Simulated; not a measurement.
# What CuAs3 (built on the sites of a database entry of Sb3Au) distorts into

Aim: this structure of CuAs3 (built on the sites of a database entry of Sb3Au) is to be tested for unstable modes, and one is followed downhill.

Main program and level: unnamed code; DFT PBEsol, scalar-relativistic, plane waves, PAW.

The structure was built from a prototype and need not be the compound's stable phase.

### Step 1. The starting structure

It takes space group Im-3m (No. 229, cubic). Conventional cell: a = 5.179 Å, b = 5.179 Å, c = 5.179 Å, α = 90.00°, β = 90.00°, γ = 90.00°. Nearest to As lie 2 Cu at 2.59 Å and 4 As at 2.59 Å. Cu has 6 As at 2.59 Å nearest. Farther neighbours are not listed.

Coordinates:

```cif
data_structure
_symmetry_space_group_name_H-M 'Im-3m'
_symmetry_Int_Tables_number 229
_cell_length_a 5.1790
_cell_length_b 5.1790
_cell_length_c 5.1790
_cell_angle_alpha 90.000
_cell_angle_beta 90.000
_cell_angle_gamma 90.000
_cell_volume 138.91
loop_
_atom_site_label
_atom_site_type_symbol
_atom_site_symmetry_multiplicity
_atom_site_Wyckoff_symbol
_atom_site_fract_x
_atom_site_fract_y
_atom_site_fract_z
_atom_site_occupancy
As1 As 6 b 0.50000 0.00000 0.00000 1
Cu1 Cu 2 a 0.00000 0.00000 0.00000 1
```

### Step 2. The dispersion

The cell comes from relaxations at this level that are not shown. Stability and thermal properties need the whole zone. Linear response on a 2×2×2 q mesh gives force constants as far as a supercell of that size would.

The input, input.yaml:

```yaml
crystal:
  lattice:
    - [-2.5894909673, 2.5894909673, 2.5894909673]
    - [2.5894909673, -2.5894909673, 2.5894909673]
    - [2.5894909673, 2.5894909673, -2.5894909673]
  atoms:
    - { symbol: As, position: [0.0, 0.5, 0.5] }
    - { symbol: As, position: [0.5, 0.0, 0.5] }
    - { symbol: As, position: [0.5, 0.5, 0.0] }
    - { symbol: Cu, position: [0.0, 0.0, 0.0] }
kpoints:
  mp_grid: { grid: [10, 10, 10] }
hamiltonian:
  xc: pbesol
scf:
  occupations: { method: methfessel_paxton, width: 0.15 }
output:
  eigenvalues: true
phonons:
  method: dfpt
  qmesh: [2, 2, 2]
  temperatures: { t_max: 1000, t_step: 50 }
  qpath:
    path:
      - [[0.0, 0.0, 0.0], [0.5, -0.5, 0.5], [0.0, 0.0, 0.5], [0.0, 0.0, 0.0], [0.25, 0.25, 0.25], [0.5, -0.5, 0.5]]
      - [[0.25, 0.25, 0.25], [0.0, 0.0, 0.5]]
    npoints: 10
```

On the command line:

```sh
dft run input.yaml --threads 8 --pin off --max-ram 14336MiB --backend cpu --events-out ev --progress --plain --runs-dir out
```

Numbers of over 12 decimals in the logs are rounded to 6 here.

Output:

```text
Engine: dft, aarch64-unknown-linux-gnu
Pseudopotentials: kind: paw
Pseudopotential: As, paw, valence charge 15, recommended cutoff 420 eV (normal), As.paw
Pseudopotential: Cu, paw, valence charge 19, recommended cutoff 420 eV (normal), Cu.paw
Functional definition: PBEsol
  exchange = pbesol_x
  correlation = pbesol_c
Crystal: 4 atoms, lattice volume = 69.455 Å³
Basis set: ecut = 420 eV, 1409 PW (Γ), exchange–correlation on 60×60×60 points (8 copies of the dense FFT grid, shifted against one another)
Bands: 39, of which v1, the nominal top of the filled ones, is band 32 counted from 1 (31 counted from 0)
Symmetry: 48 space group operations
k-points: 47 of 1000
Non-local potential: As, projectors of the file, l = 0: 2, l = 1: 2, l = 2: 3, l = 3: 1
Non-local potential: Cu, projectors of the file, l = 0: 3, l = 1: 2, l = 2: 3, l = 3: 1
PAW form: soft (Blöchl's): semilocal exchange-correlation on the pseudo side does not see the compensation charge
PAW frozen core: As, regenerated for the run's functional, and the local potential with it (the file was generated under x = pbe(κ = 0.804, μ = 0.219515), c = pbe(β = 0.066725))
PAW frozen core: Cu, regenerated for the run's functional, and the local potential with it (the file was generated under x = pbe(κ = 0.804, μ = 0.219515), c = pbe(β = 0.066725))
PAW one-centre angular grid: As, 590 points (default); XC on 64 Gauss nodes
PAW one-centre angular grid: Cu, 590 points (default); XC on 64 Gauss nodes
Initial density: superposition of atomic densities (neutral atoms: chi_scale 0, normalization atom), corrected by the library's trained network
Initial wavefunctions: pseudopotential atomic-orbital guess
Functional: x = pbesol(κ = 0.804, μ = 0.123457), c = pbesol(β = 0.046)
SCF iter   1: F=—  HF=-21027.247525 eV  |F-HF|=—  |Δ(HF+E_count)|=         —  Δρ=7.31e-3  dr2=2.07e-2  ethr=1.77e-3  ⟨swp⟩=5.4  Hψ=6293  notcnv=0  defer=11
preconditioner: auto → Kerker (q_TF=auto, 2.691 Å⁻¹)  [metal: Δε(μ)=0.011 eV  Ē_g=9.381 eV  σ=0.150 eV  W_gap=0.06  n_scr=18 (ndim 8)  ℏωp=22.7 eV  f_vac=0.000  D(μ)=2.13/eV (n_scr^D=12)]
SCF iter   2: F=—  HF=-21027.243871 eV  |F-HF|=—  |Δ(HF+E_count)|=   3.65e-3  S|Δr|=    0.00e0  Δρ=1.14e-3  dr2=7.12e-4  ethr=3.23e-5  ⟨swp⟩=2.9  Hψ=3832  notcnv=0  defer=11
SCF iter   3: F=—  HF=-21027.243823 eV  |F-HF|=—  |Δ(HF+E_count)|=   4.82e-5  S|Δr|=    0.00e0  Δρ=9.85e-4  dr2=5.27e-4  ethr=1.11e-6  ⟨swp⟩=2.0  Hψ=1969  notcnv=0  defer=11
SCF iter   4: F=—  HF=-21027.243754 eV  |F-HF|=—  |Δ(HF+E_count)|=   6.97e-5  S|Δr|=    0.00e0  Δρ=1.66e-4  dr2=1.82e-5  ethr=8.23e-7  ⟨swp⟩=2.0  Hψ=1933  notcnv=0  defer=11
SCF iter   5: F=—  HF=-21027.243749 eV  |F-HF|=—  |Δ(HF+E_count)|=   4.17e-6  S|Δr|=    0.00e0  Δρ=8.01e-5  dr2=5.27e-6  ethr=2.85e-8  ⟨swp⟩=2.0  Hψ=3078  notcnv=0  defer=11
SCF iter   6: F=—  HF=-21027.243751 eV  |F-HF|=—  |Δ(HF+E_count)|=   1.16e-6  S|Δr|=    0.00e0  Δρ=3.33e-5  dr2=8.40e-7  ethr=8.23e-9  ⟨swp⟩=2.0  Hψ=3170  notcnv=0  defer=11
SCF iter   7: F=—  HF=-21027.243751 eV  |F-HF|=—  |Δ(HF+E_count)|=   1.25e-7  S|Δr|=    0.00e0  Δρ=8.38e-6  dr2=5.82e-8  ethr=1.31e-9  ⟨swp⟩=2.0  Hψ=3235  notcnv=0  defer=11
SCF iter   8: F=—  HF=-21027.243751 eV  |F-HF|=—  |Δ(HF+E_count)|=   3.18e-9  S|Δr|=    0.00e0  Δρ=1.45e-6  dr2=1.50e-9  ethr=9.10e-11  ⟨swp⟩=2.0  Hψ=3221  notcnv=0  defer=11
SCF iter   9: F=—  HF=-21027.243751 eV  |F-HF|=—  |Δ(HF+E_count)|=  8.73e-11  S|Δr|=    0.00e0  Δρ=3.13e-7  dr2=4.12e-11  ethr=2.34e-12  ⟨swp⟩=2.0  Hψ=3078  notcnv=0  defer=11
SCF iter  10: F=-21027.243751 eV  HF=-21027.243751 eV  |F-HF|=3.64e-12  |Δ(HF+E_count)|=  7.28e-12  S|Δr|=    0.00e0  Δρ=4.34e-8  dr2=1.85e-12  ethr=1.00e-12  ⟨swp⟩=8.6  Hψ=9005  notcnv=0
SCF 1 converged in 10 iterations: F = -21027.243751 eV  dr2 = 1.85e-12
  greatest PAW one-centre occupation: 1.000 electrons in one spin orbital (limit 2), on the Cu atom at site 3 (counted from 0), in its partial waves of l = 0
Initial density: read from a saved state, or passed on in memory by an earlier SCF of this step, an earlier step, the calling program or the single point that the run made first
iter 1 solved again at ethr=2.41e-8 eV; its pass at ethr=3.10e-3 eV (dr2=1.55e-5 eV) is discarded
SCF iter   1: F=—  HF=-21027.243750 eV  |F-HF|=—  |Δ(HF+E_count)|=         —  Δρ=1.64e-7  dr2=1.35e-11  ethr=2.41e-8  ⟨swp⟩=3.2  Hψ=11373  notcnv=0
eigensolver tolerance schedule: the retry pair's looser diagonalisation over-reported the residual by 1145617.55 of it (diagonalisation noise at an unbounded share of the residual, at the tolerance the schedule requests for it); recorded, not acted on — ethr = c·dr2/N_el stays at c = 1.0e-1
preconditioner: auto → Kerker (q_TF=auto, 2.691 Å⁻¹)  [metal: Δε(μ)=0.020 eV  Ē_g=9.406 eV  σ=0.150 eV  W_gap=0.11  n_scr=18 (ndim 8)  ℏωp=22.7 eV  f_vac=0.000  D(μ)=2.07/eV (n_scr^D=12)]
SCF iter   2: F=—  HF=-21027.243751 eV  |F-HF|=—  |Δ(HF+E_count)|=   9.90e-7  S|Δr|=    0.00e0  Δρ=1.06e-7  dr2=3.25e-12  ethr=1.00e-12  ⟨swp⟩=3.3  Hψ=8520  notcnv=0
SCF iter   3: F=-21027.243751 eV  HF=-21027.243751 eV  |F-HF|=0.00e0  |Δ(HF+E_count)|=  3.64e-12  S|Δr|=    0.00e0  Δρ=4.78e-8  dr2=1.05e-12  ethr=1.00e-12  ⟨swp⟩=1.3  Hψ=3907  notcnv=0
SCF 2 converged in 3 iterations: F = -21027.243751 eV  dr2 = 1.05e-12
phonons: the bands overlap, so this run is a metal and interpolates without the dipole-dipole term. If the crystal is really an insulator or semiconductor, its LO-TO splitting is missing
NSCF: frozen V_eff on 47 k-points
NSCF: frozen V_eff on 171 k-points
DFPT response loops at q = (0, 0, 0) (fractional): preconditioner auto → Kerker (q_TF=auto, 2.691 Å⁻¹) (partly filled bands, converged f_vac=0.000); β = 1.00, the filter's whole step (`scf.mixing.beta` (0.50) is not read by the response loops under this deck's `scf.mixing.preconditioner`; to damp them name `kerker` or `kerker_dos`, under which they read `scf.mixing.beta`, and type it under 1.00, their step now; both keys bind the ground state too); Broyden in place of MSR1
NSCF: frozen V_eff on 564 k-points
DFPT response loops at q = (0, 0, -0.5) (fractional): mixed as the last ones told, above
NSCF: frozen V_eff on 342 k-points
DFPT response loops at q = (-0.5, -0.5, -0.5) (fractional): mixed as the last ones told, above
SCF converged after 10 iterations
Stability not checked: this state was not tested for a lower state beside it, because cold or Methfessel-Paxton smearing, or corrected tetrahedra, fill the levels in a way that the test cannot read (fill_not_monotonic; see scf.lower_state_search)
Free energy (F): -21027.243751 eV
Harris-Foulkes:  -21027.243751 eV  (|F-HF|=3.64e-12)
Internal energy: -21027.241561 eV  (E = F + TS)
E sigma→0 (E₀):  -21027.243203 eV
Entropy (-TS):   -0.002189 eV (-0.547 meV/atom)
Fermi energy:    12.708496 eV
--- Per-component energies (eV) ---
  E_band       = -1035.433146
  E_kinetic    = 609.952146
  E_local      = -9216.782884  (includes V_loc(G=0)·N_el)
  E_nonlocal   = -1611.282800
  E_hartree    = 4647.422225
  E_xc         = -325.810245
  E_vxc        = -354.030155  (∫ρ·V_xc dr)
  E_paw        = -7006.296927  (= ΣΔE_a)
  E_vpaw       = 241.865831  (= ΣTr[D̂ρ^β])
  E_aug_tail   = 0.000301  (compensation charges beyond the density's cutoff)
  E_ewald      = -8127.548866
  E_core_change = 3.105488  (= ΣΔE_core)
  E_smearing   = -0.002189  (= −TS)
  E_closure    = 0.000000  (closes the sum)
  Σ components = -21027.243751   (vs F -21027.243751, Δ=0.00e0)
--- Band table (eV; the first three rows and the last of 47) ---
  k-point 0: bands = [... 28 lower, 10.0798, 10.0798, 10.8332, 10.8332, 10.8332, 13.5687, 16.4719, 16.4719, ... 3 higher]
  k-point 1: bands = [... 28 lower, 9.7522, 9.8744, 10.5644, 10.7360, 11.3435, 14.1218, 16.7047, 16.7310, ... 3 higher]
  k-point 2: bands = [... 28 lower, 9.9107, 10.0508, 10.4997, 10.5723, 12.2816, 15.0927, 17.0217, 17.2408, ... 3 higher]
  k-point 46: bands = [... 28 lower, 9.9706, 9.9706, 12.7150, 12.7150, 12.7150, 15.1968, 20.1738, 20.1738, ... 3 higher]
--- Phonons (Γ-DFPT): 3 representative perturbations + reference (Σ response iterations 9) ---
  ASR residual: 1.937e-5 → 0.000e0 eV/Å²; symmetrization residual: 1.990e-5 eV/Å²
  ASR residual per site (eV/Å²): 1.94e-5 1.94e-5 1.94e-5 7.23e-6
  Γ frequencies (cm⁻¹): -51.01 -51.01 -51.01 0.00 0.00 0.00 91.53 91.53 91.53 149.85 149.85 149.85
--- Phonons (arbitrary-q DFPT): 3 irreducible q on the 2×2×2 mesh ---
  q = [0.0000, 0.0000, 0.0000] (star 1, of the zone-centre solve; hermiticity 1.07e-5, symmetrization 1.02e-11): -51.01 -51.01 -51.01 -0.00 -0.00 0.00 91.53 91.53 91.53 149.85 149.85 149.85
  q = [0.0000, 0.0000, -0.5000] (star 6, 7 solved perturbations in 1752 linear systems a pass and spin channel, the states on 282 of 1000 k-point pairs; hermiticity 3.46e-6, symmetrization 7.15e-12): -119.13 -43.96 62.42 80.31 85.42 131.35 133.26 143.36 154.83 174.91 178.08 181.99
  q = [-0.5000, -0.5000, -0.5000] (star 1, 3 solved perturbations in 375 linear systems a pass and spin channel, the states on 171 of 1000 k-point pairs; hermiticity 6.61e-6, symmetrization 9.15e-12): -23.33 -23.33 -23.33 44.08 44.08 44.08 87.07 87.07 87.07 158.98 158.98 158.98
  sum rule: each row above includes the acoustic sum rule's correction from the zone centre's row sums; it moved no ω² by more than (0.27 cm⁻¹)²
  mesh force constants: q→R imaginary residual 9.02e-18; ASR residual 1.937e-5 → 0.000e0 eV/Å²; symmetrization residual 6.217e-15 eV/Å²
  interpolated dispersion: 62 rows × 12 modes
  density of states and harmonic sums: on the 18×18×18 q-mesh, interpolated from the force constants of a 2×2×2 supercell (no non-analytic term)
  largest difference from the sums on the solved wave vectors: F 2.93e-1 eV, S 3.95e-4 and C_V 1.06e-4 eV/K
  zero-point energy: 0.076085 eV/cell   skipped modes (ω ≤ 0): 283, of them read as no rigid motion or as one in doubt: 280 (1.434e0 modes/cell left out, lowest -119.13 cm⁻¹)   left out of the sums: 1.20e-1 of the cell's modes: C_V's classical limit lies that fraction below 3 k_B per atom; for a crystal, a wire or a layer, F and S can be off by more, and a phonons.interpolated_qmesh denser along its periods is the remedy for the sampling
```

It took 1.7 min on 8 threads of Arm Neoverse V2, shared host; peak memory 2.1 GiB; 13 min of CPU time.

Numbers from this step:

| Item | Value |
| --- | --- |
| volume per atom | 17.36 Å³ |
| gap on the k-mesh | 0 eV |
| sum-rule residual before enforcement | 1.94e-5 eV/Å² |
| lowest frequency on the path | -119.1 cm⁻¹ |
| point group | m-3m |
| highest frequency on the path or at a solved wavevector | 188.9 cm⁻¹ |
| highest optical mode at the zone centre (no LO-TO term) | 149.8 cm⁻¹ |
| lowest optical zone-centre mode | -51.01 cm⁻¹ |
| lowest mode on the q mesh (acoustic modes at Γ apart) | -119.1 cm⁻¹ |

Frequencies (cm⁻¹) solved at each irreducible wavevector; negative means imaginary. Frequencies by wavevector, by row:

| q in reciprocal lattice units | star | mode 1 | mode 2 | mode 3 | mode 4 | mode 10 | mode 11 | mode 12 |
| --- | --- | --- | --- | --- | --- | --- | --- | --- |
| 0 0 0 | 1 | -51 | -51 | -51 | 0 | 149.8 | 149.8 | 149.8 |
| 0 0 -0.5 | 6 | -119.1 | -44 | 62.4 | 80.3 | 174.9 | 178.1 | 182 |
| -0.5 -0.5 -0.5 | 1 | -23.3 | -23.3 | -23.3 | 44.1 | 159 | 159 | 159 |

Interpolated from a 2×2×2 q mesh, rough between the solved points. The phonon branches at the labelled points (cm⁻¹):

| point | branch 1 | branch 2 | branch 3 | branch 4 | branch 9 | branch 10 | branch 11 | branch 12 |
| --- | --- | --- | --- | --- | --- | --- | --- | --- |
| Γ | -51 | -51 | -51 | 0 | 92 | 150 | 150 | 150 |
| halfway | -89 | -89 | 44 | 52 | 149 | 149 | 174 | 189 |
| H | -23 | -23 | -23 | 44 | 87 | 159 | 159 | 159 |
| halfway | -80 | 19 | 54 | 62 | 137 | 148 | 150 | 151 |
| N | -119 | -44 | 62 | 80 | 155 | 175 | 178 | 182 |
| halfway | -92 | 46 | 48 | 76 | 135 | 146 | 147 | 152 |
| Γ | -51 | -51 | -51 | 0 | 92 | 150 | 150 | 150 |
| halfway | 55 | 55 | 82 | 88 | 140 | 142 | 149 | 149 |
| P | -12 | -12 | 104 | 129 | 147 | 175 | 175 | 175 |
| halfway | 30 | 30 | 75 | 107 | 131 | 144 | 147 | 147 |
| H | -23 | -23 | -23 | 44 | 87 | 159 | 159 | 159 |
| jump to P | -12 | -12 | 104 | 129 | 147 | 175 | 175 | 175 |
| halfway | -33 | 54 | 58 | 97 | 151 | 172 | 174 | 175 |
| N | -119 | -44 | 62 | 80 | 155 | 175 | 178 | 182 |

Symmetry leaves 3 wavevectors to solve. The lowest mode among them, the acoustic zeros apart, lies at q = (0, 0, -0.5) and is imaginary, 119.1i cm⁻¹, so the energy falls along it.

### Step 3. The mode frozen in, largest atomic shift 0 Å

The mode followed lies at Γ with frequency 51.0i cm⁻¹ and is 3-fold degenerate, one of the unstable modes though not the softest. At small amplitude the distorted cell has space group no. 42 by a symmetry search on the positions. The undistorted cell that holds it gives the zero of energy on the same k mesh.

input.yaml, the sections that differ from step 2:

```yaml
output:
  forces: true
  stress: true
  eigenvalues: true
# crystal, kpoints, hamiltonian, scf: as in step 2
# phonons: removed
```

Output:

```text
[...]
Crystal: 4 atoms, lattice volume = 69.455 Å³
Basis set: ecut = 420 eV, 1409 PW (Γ), exchange–correlation on 60×60×60 points (8 copies of the dense FFT grid, shifted against one another)
Bands: 39, of which v1, the nominal top of the filled ones, is band 32 counted from 1 (31 counted from 0)
Symmetry: 48 space group operations
[...]
k-points: 47 of 1000
[...]
k-point 0: bands = [... 28 lower, 10.0798, 10.0798, 10.8332, 10.8332, 10.8332, 13.5688, 16.4719, 16.4719, ... 3 higher]
  k-point 1: bands = [... 28 lower, 9.7522, 9.8745, 10.5644, 10.7360, 11.3435, 14.1219, 16.7047, 16.7310, ... 3 higher]
  k-point 2: bands = [... 28 lower, 9.9107, 10.0508, 10.4998, 10.5724, 12.2816, 15.0928, 17.0218, 17.2409, ... 3 higher]
  k-point 46: bands = [... 28 lower, 9.9706, 9.9706, 12.7151, 12.7151, 12.7151, 15.1969, 20.1738, 20.1738, ... 3 higher]
[key lines of the parts left out:]
SCF converged after 7 iterations
Free energy (F): -21027.243751 eV
Fermi energy:    12.708551 eV
P = ⅓ Tr σ = 0.0046 GPa (0.046 kbar)
```

Wall time 1.1 s (8 threads); peak memory 0.49 GiB.

This step gave:

| Property | Result |
| --- | --- |
| pressure | 0.004579 GPa |
| energy from the undistorted cell | 0 meV/atom |

The run ends at a pressure of 0.00 GPa.

### Step 4. The mode frozen in, largest atomic shift 0.04 Å

The atoms are moved along the unstable eigenvector, the largest shift by 0.04 Å, with the cell fixed.

input.yaml, the sections that differ from step 3:

```yaml
crystal:
  lattice:
    - [-2.5894909673, 2.5894909673, 2.5894909673]
    - [2.5894909673, -2.5894909673, 2.5894909673]
    - [2.5894909673, 2.5894909673, -2.5894909673]
  atoms:
    - { symbol: As, position: [-0.0109227148, 0.4945386426, 0.4945386426] }
    - { symbol: As, position: [0.5054613574, 0.0054613574, 0.5] }
    - { symbol: As, position: [0.5054613574, 0.5, 0.0054613574] }
    - { symbol: Cu, position: [0.0, 0.0, 0.0] }
# kpoints, hamiltonian, scf, output: as in step 3
```

Output:

```text
[...]
Crystal: 4 atoms, lattice volume = 69.455 Å³
Basis set: ecut = 420 eV, 1409 PW (Γ), exchange–correlation on 60×60×60 points (8 copies of the dense FFT grid, shifted against one another)
Bands: 39, of which v1, the nominal top of the filled ones, is band 32 counted from 1 (31 counted from 0)
Symmetry: 4 space group operations
[...]
k-points: 171 of 1000 (time reversal used)
[...]
k-point 0: bands = [... 28 lower, 10.0796, 10.0828, 10.8290, 10.8316, 10.8365, 13.5711, 16.4608, 16.4648, ... 3 higher]
  k-point 1: bands = [... 28 lower, 9.7568, 9.8800, 10.5659, 10.7335, 11.3434, 14.1221, 16.6542, 16.7456, ... 3 higher]
  k-point 2: bands = [... 28 lower, 9.9066, 10.0485, 10.4990, 10.5786, 12.2808, 15.0910, 17.0045, 17.1580, ... 3 higher]
  k-point 170: bands = [... 28 lower, 9.9683, 9.9685, 12.7070, 12.7208, 12.7226, 15.1972, 20.0723, 20.0750, ... 3 higher]
[key lines of the parts left out:]
SCF converged after 7 iterations
Free energy (F): -21027.244914 eV
Fermi energy:    12.700094 eV
P = ⅓ Tr σ = 0.2455 GPa (2.455 kbar)
```

The job ended after 5.2 s (8 threads; peak memory 0.64 GiB).

Numbers from this step:

* pressure: 0.2455 GPa
* energy from the undistorted cell: -0.343 meV/atom

The energy, extrapolated to zero smearing, is -0.34 meV/atom against the undistorted cell.

The run ends at a pressure of 0.25 GPa, with forces up to 0.021 eV/Å.

### Step 5. Energy along the mode, all amplitudes (two of the runs are shown above)

An imaginary frequency means negative curvature, so the energy should fall and then rise again as anharmonic terms take over.

This step gave:

```yaml
depth_at_the_lowest_point_sampled: 0.343 meV/atom
largest_atomic_shift_at_that_point: 0.04 Å
```

The energy from the parent by largest atomic shift:

| largest atomic shift (Å) | energy from the parent (meV/atom) |
| --- | --- |
| 0.0000 | 0 |
| 0.0400 | -0.343 |
| 0.0800 | 0.063 |
| 0.1400 | 11.9 |

Displacement at unit largest shift by atom:

| atom | x (Å) | y (Å) | z (Å) | size |
| --- | --- | --- | --- | --- |
| As1 | 0.000 | -0.707 | -0.707 | 1.000 |
| As2 | 0.000 | 0.000 | 0.707 | 0.707 |
| As3 | 0.000 | 0.707 | 0.000 | 0.707 |
| Cu4 | 0.000 | 0.000 | 0.000 | 0.000 |

The lowest of the steps tried is at 0.04 Å, 0.343 meV/atom below the parent; the bottom of the well need not coincide with a step.

(Continued in part 2 of 3.)

[Logs are printed without paths, hosts, clocks, repeated set-up lines and the standing remarks that a program may print on its own settings, such as how far it seeks lower states.]

[Hosts, paths, dates, database ids (printed as entryN), source tags and the programs' standing remarks are cut or masked in the printed files.]
